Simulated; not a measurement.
# Calculated records

I(V) of Pd(111) / 5.0 Å vacuum / Ru(0001). The cell holds 23 atoms: 11 Pd and 12 Ru. Its edges and angles: a = 2.751 Å, b = 2.751 Å, c = 64.249 Å, α = 90.0°, β = 90.0°, γ = 120.0°. It derives from Pd and Ru. Regions: left lead, 11 atoms (11 Pd); right lead, 12 atoms (12 Ru). Vacuum lies along c. The calculation used plane-wave DFT, PBE, PAW files; density and current solved under bias between two reservoirs (Landauer), atoms on ideal sites; PAW set soft_1 (and 1 further level or step), with cutoff 420 eV, 8×8×1 k-mesh, Fermi-Dirac occupations, smearing width 0.1 eV, left face Pd(111), right face Ru(0001), gap 5 A, plane to plane, PAW set soft 1 in one of its runs. The conductance at 0 V is 9.6e13 S/m² and the current density at -1 V is -8.40e13 A/m². The current density at -0.5 V is -4.85e13 A/m². The current density at 0.5 V is 4.83e13 A/m² and the current density at 1 V is 9.30e13 A/m². The voltage drop at 1 V is 0.960 V. It took 1 run, 13 min in all on 4 threads of Arm Neoverse V2, shared host (the runs of this entry). The junction passes 9.3e13 A/m² at 1 V and has a conductance of 9.6e13 S/m² at 0 V. With 0.081 G0 per surface cell the junction lies between tunnelling and contact. The program's warnings: xc potential rough in thin density.

[Hosts, paths, dates, database ids (printed as entryN), source tags and the programs' standing remarks are cut or masked in the printed files.]
